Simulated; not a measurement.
**SiC/Be2C/Mg: a contact from a semiconductor to a metal**

Is SiC/Be2C/Mg a contact for electrons or for holes? The semiconductor is SiC zinc blende(111), undoped, with its far face capped by hydrogen, and the metal is Mg hcp(0001), with Be2C fluorite(111) between them (whole trilayers). After relaxation the nearest pair at the metal is Mg–Be at 2.93 Å, at a slant. The common net has a side of 3.062 Å, which strains the semiconductor by -1.1 %, the layer between by +0.0 % and the metal by -4.0 %, against typed lattice constants near PBE's. The first steps treat the bulk crystals alone.

Main program and level: unnamed code; PBE DFT, plane waves, PAW files, in the first sound run; inputs show where later runs differ.

## (1) The structure

The structure is trigonal, space group R3m (No. 160). Conventional cell: a = 3.062 Å, b = 3.062 Å, c = 7.647 Å, α = 90.00°, β = 90.00°, γ = 120.00°. Nearest to Si lie 4 C at 1.88 to 1.91 Å. Nearest to C lie 4 Si at 1.88 to 1.91 Å. Farther neighbours are not listed.

## (2) Layer spacing of the electrode, 6 atoms, electrode SiC zinc blende(111)

The electrode is held to the junction's net and relaxed along the normal; its spacing is used for the ideal lead layers.

The input, input.yaml:

```yaml
crystal:
  lattice:
    - [3.062, 0.0, 0.0]
    - [-1.531, 2.6517697864, 0.0]
    - [0.0, 0.0, 7.6466139985]
  atoms:
    - { symbol: Si, position: [0.0, 0.0, 0.0] }
    - { symbol: C, position: [0.0, 0.0, 0.25] }
    - { symbol: Si, position: [0.3333333333, 0.6666666667, 0.3333333333] }
    - { symbol: C, position: [0.3333333333, 0.6666666667, 0.5833333333] }
    - { symbol: Si, position: [0.6666666667, 0.3333333333, 0.6666666667] }
    - { symbol: C, position: [0.6666666667, 0.3333333333, 0.9166666667] }
kpoints:
  mp_grid: { grid: [12, 12, 4] }
scf:
  occupations: { method: fermi_dirac, width: 0.1 }
  max_iter: 150
hamiltonian:
  xc: pbe
relax:
  f_tol: 0.01
  max_steps: 40
  cell: { fix: [a, b, angles] }
```

Run with:

```console
$ dft run input.yaml --threads 4 --pin off --max-ram 10240MiB --backend cpu --events-out ev --progress --plain --runs-dir out
```

Numbers of over 12 decimals in the logs are rounded to 6 here.

Output:

```text
Engine: dft, aarch64-unknown-linux-gnu
Pseudopotentials: kind: paw
Pseudopotential: Si, paw, valence charge 4, recommended cutoff 420 eV (normal), Si.paw
Pseudopotential: C, paw, valence charge 4, recommended cutoff 420 eV (normal), C.paw
Functional definition: PBE
  parameter kappa = 0.804
  parameter beta = 0.066725
  exchange = pbe_x(kappa = kappa, mu = beta*pi^2/3)
  correlation = pbe_c(beta = beta)
Crystal: 6 atoms, lattice volume = 62.088 Å³
Basis set: ecut = 420 eV, 1213 PW (Γ), exchange–correlation on 48×48×108 points (8 copies of the dense FFT grid, shifted against one another)
Bands: 18, of which v1, the nominal top of the filled ones, is band 12 counted from 1 (11 counted from 0)
Symmetry: 18 space group operations
Space group: R3m (ITA 160), of the structure as read, at distance tolerance 4.0e-5 Å
k-points: 69 of 576 (time reversal used)
Non-local potential: Si, projectors of the file, l = 0: 2, l = 1: 2, l = 2: 2
Non-local potential: C, projectors of the file, l = 0: 2, l = 1: 2, l = 2: 1
PAW form: soft (Blöchl's): semilocal exchange-correlation on the pseudo side does not see the compensation charge
PAW one-centre angular grid: Si, 110 points (default); XC on 64 Gauss nodes
PAW one-centre angular grid: C, 110 points (default); XC on 64 Gauss nodes
Initial density: superposition of atomic densities (neutral atoms: chi_scale 0, normalization atom), corrected by the library's trained network
Initial wavefunctions: pseudopotential atomic-orbital guess
Functional: x = pbe(κ = 0.804, μ = 0.219515), c = pbe(β = 0.066725)
SCF iter   1: F=—  HF=-2661.445163 eV  |F-HF|=—  |Δ(HF+E_count)|=         —  Δρ=2.25e-3  dr2=3.21e-3  ethr=1.77e-3  ⟨swp⟩=5.8  Hψ=7201  notcnv=0
preconditioner: auto → none  [insulator: Δε(μ)=1.292 eV  Ē_g=11.957 eV  σ=0.100 eV  W_gap=1.00  n_scr=4 (ndim 8)  ℏωp=23.1 eV  f_vac=0.000  D(μ)=0.00/eV (n_scr^D=0)  ε∞_Penn≈4.7]
SCF iter   2: F=—  HF=-2661.445259 eV  |F-HF|=—  |Δ(HF+E_count)|=   9.58e-5  Δρ=5.54e-4  dr2=5.37e-5  ethr=1.34e-5  ⟨swp⟩=2.3  Hψ=2575  notcnv=0
SCF iter   3: F=—  HF=-2661.445442 eV  |F-HF|=—  |Δ(HF+E_count)|=   1.83e-4  Δρ=2.57e-4  dr2=1.11e-5  ethr=2.24e-7  ⟨swp⟩=2.8  Hψ=1979  notcnv=0
iter 4 did not close the SCF: its close was put off for the readings that it lacked (scf_convergence_deferred on its scf_iter line)
SCF iter   4: F=-2661.445487 eV  HF=-2661.445487 eV  |F-HF|=1.77e-7  |Δ(HF+E_count)|=   4.53e-5  Δρ=1.35e-5  dr2=5.08e-8  ethr=4.62e-8  ⟨swp⟩=2.0  Hψ=1946  notcnv=0
iter 5 did not close the SCF: its close was put off for the readings that it lacked (scf_convergence_deferred on its scf_iter line)
SCF iter   5: F=-2661.445487 eV  HF=-2661.445487 eV  |F-HF|=8.09e-10  |Δ(HF+E_count)|=   1.98e-7  Δρ=1.78e-6  dr2=1.58e-9  ethr=2.12e-10  ⟨swp⟩=2.0  Hψ=1970  notcnv=0
SCF iter   6: F=-2661.445487 eV  HF=-2661.445487 eV  |F-HF|=9.23e-11  |Δ(HF+E_count)|=   1.06e-9  Δρ=4.27e-7  dr2=6.74e-11  ethr=6.57e-12  ⟨swp⟩=1.3  Hψ=3547  notcnv=0
SCF 1 converged in 6 iterations: F = -2661.445487 eV  dr2 = 6.74e-11
  greatest PAW one-centre occupation: 0.645 electrons in one spin orbital (limit 2), on the C atom at site 5 (counted from 0), in its partial waves of l = 0
relax step   1: F+E_penalty+E_count = -2661.44548731 eV  Δ(F+E_penalty+E_count) = +0.000e0 eV  max|allowed force component| = 1.678e-1 eV/Å  Δτ_max = 0.0000 Å  P = +3.336 GPa  Ω = 62.088 Å³  fix = [a, b, alpha, beta, gamma]  reactions: a +6.807, b +6.807 GPa  (6 SCF iters, dr2 threshold 1.00e-7 eV, accepted)
Crystal: 6 atoms, lattice volume = 61.856 Å³
Initial density: handed on by an earlier stage of this run
Initial wavefunctions: those handed on with the density
iter 1 solved again at ethr=3.42e-6 eV; its pass at ethr=3.10e-3 eV (dr2=8.20e-4 eV) is discarded
SCF iter   1: F=—  HF=-2661.449969 eV  |F-HF|=—  |Δ(HF+E_count)|=         —  Δρ=1.14e-3  dr2=8.77e-4  ethr=3.42e-6  ⟨swp⟩=2.8  Hψ=6910  notcnv=0
preconditioner: auto → none  [insulator: Δε(μ)=1.330 eV  Ē_g=12.000 eV  σ=0.100 eV  W_gap=1.00  n_scr=4 (ndim 8)  ℏωp=23.1 eV  f_vac=0.000  D(μ)=0.00/eV (n_scr^D=0)  ε∞_Penn≈4.7]
SCF iter   2: F=—  HF=-2661.449683 eV  |F-HF|=—  |Δ(HF+E_count)|=   2.86e-4  Δρ=2.84e-4  dr2=3.79e-5  ethr=3.42e-6  ⟨swp⟩=2.1  Hψ=1889  notcnv=0
SCF iter   3: F=—  HF=-2661.449708 eV  |F-HF|=—  |Δ(HF+E_count)|=   2.57e-5  Δρ=7.86e-5  dr2=2.00e-6  ethr=1.58e-7  ⟨swp⟩=2.2  Hψ=2088  notcnv=0
iter 4 did not close the SCF: its close was put off for the readings that it lacked (scf_convergence_deferred on its scf_iter line)
SCF iter   4: F=-2661.449709 eV  HF=-2661.449709 eV  |F-HF|=3.01e-8  |Δ(HF+E_count)|=   1.20e-7  Δρ=1.21e-5  dr2=3.70e-8  ethr=8.33e-9  ⟨swp⟩=2.0  Hψ=2070  notcnv=0
iter 5 did not close the SCF: its close was put off for the readings that it lacked (scf_convergence_deferred on its scf_iter line)
SCF iter   5: F=-2661.449709 eV  HF=-2661.449709 eV  |F-HF|=7.31e-10  |Δ(HF+E_count)|=   3.32e-8  Δρ=1.43e-6  dr2=6.96e-10  ethr=1.54e-10  ⟨swp⟩=2.8  Hψ=2153  notcnv=0
SCF iter   6: F=-2661.449709 eV  HF=-2661.449709 eV  |F-HF|=2.27e-11  |Δ(HF+E_count)|=  8.55e-10  Δρ=2.47e-7  dr2=1.65e-11  ethr=2.90e-12  ⟨swp⟩=1.0  Hψ=3538  notcnv=0
SCF 2 converged in 6 iterations: F = -2661.449709 eV  dr2 = 1.65e-11
  greatest PAW one-centre occupation: 0.646 electrons in one spin orbital (limit 2), on the C atom at site 5 (counted from 0), in its partial waves of l = 0
relax step   2: F+E_penalty+E_count = -2661.44970862 eV  Δ(F+E_penalty+E_count) = -4.221e-3 eV  max|allowed force component| = 1.376e-1 eV/Å  Δτ_max = 0.0001 Å  P = +4.158 GPa  Ω = 61.856 Å³  energy of the carried Pulay correction = +4.177e-4 eV  fix = [a, b, alpha, beta, gamma]  reactions: a +6.979, b +6.979 GPa  (6 SCF iters, dr2 threshold 6.00e-7 eV, accepted)
Crystal: 6 atoms, lattice volume = 61.717 Å³
iter 1 solved again at ethr=2.31e-6 eV; its pass at ethr=3.10e-3 eV (dr2=5.53e-4 eV) is discarded
SCF iter   1: F=—  HF=-2661.451953 eV  |F-HF|=—  |Δ(HF+E_count)|=         —  Δρ=1.02e-3  dr2=6.25e-4  ethr=2.31e-6  ⟨swp⟩=2.7  Hψ=6809  notcnv=0
preconditioner: auto → none  [insulator: Δε(μ)=1.315 eV  Ē_g=12.016 eV  σ=0.100 eV  W_gap=1.00  n_scr=4 (ndim 8)  ℏωp=23.2 eV  f_vac=0.000  D(μ)=0.00/eV (n_scr^D=0)  ε∞_Penn≈4.7]
SCF iter   2: F=—  HF=-2661.451720 eV  |F-HF|=—  |Δ(HF+E_count)|=   2.33e-4  Δρ=2.84e-4  dr2=3.46e-5  ethr=2.31e-6  ⟨swp⟩=2.4  Hψ=1945  notcnv=0
SCF iter   3: F=—  HF=-2661.451729 eV  |F-HF|=—  |Δ(HF+E_count)|=   9.67e-6  Δρ=6.49e-5  dr2=1.22e-6  ethr=1.44e-7  ⟨swp⟩=2.6  Hψ=2050  notcnv=0
iter 4 did not close the SCF: its close was put off for the readings that it lacked (scf_convergence_deferred on its scf_iter line)
SCF iter   4: F=-2661.451729 eV  HF=-2661.451729 eV  |F-HF|=7.45e-9  |Δ(HF+E_count)|=   3.54e-8  Δρ=1.21e-5  dr2=4.23e-8  ethr=5.10e-9  ⟨swp⟩=2.1  Hψ=2046  notcnv=0
iter 5 did not close the SCF: its close was put off for the readings that it lacked (scf_convergence_deferred on its scf_iter line)
SCF iter   5: F=-2661.451729 eV  HF=-2661.451729 eV  |F-HF|=4.53e-10  |Δ(HF+E_count)|=   1.23e-8  Δρ=1.26e-6  dr2=5.01e-10  ethr=1.76e-10  ⟨swp⟩=2.2  Hψ=2077  notcnv=0
SCF iter   6: F=-2661.451729 eV  HF=-2661.451729 eV  |F-HF|=1.64e-11  |Δ(HF+E_count)|=  5.22e-10  Δρ=2.13e-7  dr2=1.12e-11  ethr=2.09e-12  ⟨swp⟩=1.0  Hψ=3520  notcnv=0
SCF 3 converged in 6 iterations: F = -2661.451729 eV  dr2 = 1.12e-11
relax step   3: F+E_penalty+E_count = -2661.45172934 eV  Δ(F+E_penalty+E_count) = -2.021e-3 eV  max|allowed force component| = 3.960e-2 eV/Å  Δτ_max = 0.0022 Å  P = +4.638 GPa  Ω = 61.717 Å³  energy of the carried Pulay correction = +6.682e-4 eV  fix = [a, b, alpha, beta, gamma]  reactions: a +6.914, b +6.914 GPa  (6 SCF iters, dr2 threshold 6.00e-7 eV, accepted)
[...]
relax step   4: F+E_penalty+E_count = -2661.45183903 eV  Δ(F+E_penalty+E_count) = -1.097e-4 eV  max|allowed force component| = 3.415e-3 eV/Å  Δτ_max = 0.0010 Å  P = +4.568 GPa  Ω = 61.733 Å³  energy of the carried Pulay correction = +6.391e-4 eV  fix = [a, b, alpha, beta, gamma]  reactions: a +6.820, b +6.820 GPa  (6 SCF iters, dr2 threshold 9.80e-8 eV, accepted)
[...]
relax step   5: F+E_penalty+E_count = -2661.45182716 eV  Δ(F+E_penalty+E_count) = +1.187e-5 eV  max|allowed force component| = 4.087e-5 eV/Å  Δτ_max = 0.0001 Å  P = +4.537 GPa  Ω = 61.741 Å³  energy of the carried Pulay correction = +6.243e-4 eV  fix = [a, b, alpha, beta, gamma]  reactions: a +6.804, b +6.804 GPa  (6 SCF iters, dr2 threshold 1.02e-8 eV, accepted)
Initial wavefunctions: pseudopotential atomic-orbital guess (no wavefunctions were taken with the density)
iter 1 solved again at ethr=7.74e-8 eV; its pass at ethr=3.10e-3 eV (dr2=1.86e-5 eV) is discarded
SCF iter   1: F=—  HF=-2661.451238 eV  |F-HF|=—  |Δ(HF+E_count)|=         —  Δρ=2.79e-5  dr2=6.69e-8  ethr=7.74e-8  ⟨swp⟩=3.0  Hψ=10496  notcnv=0
preconditioner: auto → none  [insulator: Δε(μ)=1.304 eV  Ē_g=12.010 eV  σ=0.100 eV  W_gap=1.00  n_scr=4 (ndim 8)  ℏωp=23.2 eV  f_vac=0.000  D(μ)=0.00/eV (n_scr^D=0)  ε∞_Penn≈4.7]
SCF iter   2: F=—  HF=-2661.451256 eV  |F-HF|=—  |Δ(HF+E_count)|=   1.78e-5  Δρ=1.42e-5  dr2=1.56e-8  ethr=2.79e-10  ⟨swp⟩=2.1  Hψ=2078  notcnv=0
SCF iter   3: F=—  HF=-2661.451256 eV  |F-HF|=—  |Δ(HF+E_count)|=   5.81e-8  Δρ=2.75e-6  dr2=7.77e-10  ethr=6.51e-11  ⟨swp⟩=2.1  Hψ=2040  notcnv=0
iter 4 did not close the SCF: its close was put off for the readings that it lacked (scf_convergence_deferred on its scf_iter line)
SCF iter   4: F=-2661.451256 eV  HF=-2661.451256 eV  |F-HF|=2.27e-11  |Δ(HF+E_count)|=   2.24e-9  Δρ=4.68e-7  dr2=5.34e-11  ethr=3.24e-12  ⟨swp⟩=2.6  Hψ=2119  notcnv=0
iter 5 did not close the SCF: its close was put off for the readings that it lacked (scf_convergence_deferred on its scf_iter line)
SCF iter   5: F=-2661.451256 eV  HF=-2661.451256 eV  |F-HF|=1.82e-12  |Δ(HF+E_count)|=  3.09e-11  Δρ=1.60e-7  dr2=7.02e-12  ethr=1.00e-12  ⟨swp⟩=1.0  Hψ=1242  notcnv=0
SCF iter   6: F=-2661.451256 eV  HF=-2661.451256 eV  |F-HF|=9.09e-13  |Δ(HF+E_count)|=  9.09e-13  Δρ=2.46e-8  dr2=1.91e-13  ethr=1.00e-12  ⟨swp⟩=2.8  Hψ=3834  notcnv=0
SCF 6 converged in 6 iterations: F = -2661.451256 eV  dr2 = 1.91e-13
relax step   6: F+E_penalty+E_count = -2661.45125563 eV  Δ(F+E_penalty+E_count) = +5.715e-4 eV  max|allowed force component| = 2.726e-5 eV/Å  Δτ_max = 0.0000 Å  P = +4.521 GPa  Ω = 61.741 Å³  fix = [a, b, alpha, beta, gamma]  reactions: a +6.795, b +6.795 GPa  stress off target by 2.77e-2 GPa on what of the cell is left free  SCF on the basis re-selected at this cell (its energy is not comparable with the rows above)  (6 SCF iters)
basis re-selected at this cell: Δ(F+E_penalty+E_count) = +5.715e-4 eV, ΔP = -0.016 GPa vs the last step (what re-selecting the basis moved, of the pressure what is left beyond the Pulay correction that the steps carried, after the strain that the cell walked since its last selection, with what the two solves' SCF thresholds leave and, on support functions, any second-order correction that the steps lacked; it is no m [...]
SCF converged after 6 iterations
Free energy (F): -2661.451256 eV
Harris-Foulkes:  -2661.451256 eV  (|F-HF|=9.09e-13)
Internal energy: -2661.451193 eV  (E = F + TS)
E sigma→0 (E₀):  -2661.451224 eV
Entropy (-TS):   -0.000063 eV (-0.010 meV/atom)
Fermi energy:    10.323045 eV
--- Per-component energies (eV) ---
  E_band       = 87.397049
  E_kinetic    = 408.053355
  E_local      = -312.239652  (includes V_loc(G=0)·N_el)
  E_nonlocal   = 155.758674
  E_hartree    = 96.016873
  E_xc         = -316.800247
  E_vxc        = -328.487491  (∫ρ·V_xc dr)
  E_paw        = -1836.350423  (= ΣΔE_a)
  E_vpaw       = -27.721629  (= ΣTr[D̂ρ^β])
  E_aug_tail   = 0.000039  (compensation charges beyond the density's cutoff)
  E_ewald      = -855.889812
  E_smearing   = -0.000063  (= −TS)
  E_closure    = -0.000000  (closes the sum)
  Σ components = -2661.451256   (vs F -2661.451256, Δ=0.00e0)
--- Forces (eV/Å), atoms counted from 1 ---
  atom   1  Si     0.00000000    -0.00000000    -0.00002702
  atom   2  C      0.00000000     0.00000000     0.00002751
  atom   3  Si     0.00000000    -0.00000000    -0.00002702
  atom   4  C      0.00000000     0.00000000     0.00002751
  atom   5  Si    -0.00000000    -0.00000000    -0.00002702
  atom   6  C      0.00000000     0.00000000     0.00002751
  max |Σ_I F_I| component: 1.47e-6 eV/Å
--- Stress (GPa, compression-positive) ---
        6.795109      -0.000000      -0.000000
        0.000000       6.795109      -0.000000
       -0.000000      -0.000000      -0.027690
  P = ⅓ Tr σ = 4.5208 GPa (45.208 kbar)
--- Relaxed structure (5 steps of the walk, 5 accepted, 1 SCFs on fresh bases) ---
  F+E_penalty+E_count = -2661.45125563 eV   max|allowed force component| = 2.726e-5 eV/Å   (the final SCF, on the basis selected at the relaxed cell)
  cell:  # Å, volume = 61.7409 Å³
    - [3.062000, 0, 0]
    - [-1.531000, 2.651770, 0]
    - [0, 0, 7.603824]
  atoms:
    - { symbol: Si, position: [0, 0, 0.000448966] }
    - { symbol: C, position: [0, 0, 0.249551] }
    - { symbol: Si, position: [0.333333, 0.666667, 0.333782] }
    - { symbol: C, position: [0.333333, 0.666667, 0.582884] }
    - { symbol: Si, position: [0.666667, 0.333333, 0.667116] }
    - { symbol: C, position: [0.666667, 0.333333, 0.916218] }
```

The job ended after 11 s (4 threads of Arm Neoverse V1, shared host; peak memory 0.43 GiB; 43 s of CPU time).

The steps of the relaxation:

```tsv
step	energy less that of the first step (eV)	largest force component (eV/Å)	pressure (GPa)	volume (Å³)
1	0.0000	0.1678	3.34	62.09
2	-0.0042	0.1376	4.16	61.86
3	-0.0062	0.0396	4.64	61.72
4	-0.0064	0.0034	4.57	61.73
5	-0.0063	0.0000	4.54	61.74
6*	-0.0058	0.0000	4.52	61.74
```

Relaxation steps marked * repeat the geometry before them on a plane-wave basis chosen anew for their cell, so energy and pressure can jump there.

Forces are held to the 18 operations that the run works with; a distortion that breaks them can't arise in this run.

```tsv
conventional cell, symmetrised	before	after	change
a (Å)	3.062	3.062	+0.0 %
b (Å)	3.062	3.062	+0.0 %
c (Å)	7.647	7.604	-0.6 %
volume (Å³/atom)	10.35	10.29	-0.6 %
```

Final coordinates:

```cif
data_structure
_symmetry_space_group_name_H-M 'P 1'
_symmetry_Int_Tables_number 1
_cell_length_a 3.0620
_cell_length_b 3.0620
_cell_length_c 7.6038
_cell_angle_alpha 90.000
_cell_angle_beta 90.000
_cell_angle_gamma 120.000
_cell_volume 61.74
loop_
_atom_site_label
_atom_site_type_symbol
_atom_site_fract_x
_atom_site_fract_y
_atom_site_fract_z
_atom_site_occupancy
Si1 Si 0.00000 0.00000 0.00045 1
C2 C 0.00000 0.00000 0.24955 1
Si3 Si 0.33333 0.66667 0.33378 1
C4 C 0.33333 0.66667 0.58288 1
Si5 Si 0.66667 0.33333 0.66712 1
C6 C 0.66667 0.33333 0.91622 1
```

This step gave:

* free energy: -2661.4513 eV
* Fermi energy: 10.32 eV
* pressure: 4.521 GPa

The relaxation ends with a largest force component of 2.7e-5 eV/Å.

[end of part 1 of 5]

[Logs are printed without paths, hosts, clocks, repeated set-up lines and the standing remarks that a program may print on its own settings, such as how far it seeks lower states.]

[Hosts, paths, dates, database ids (printed as entryN), source tags and the programs' standing remarks are cut or masked in the printed files.]
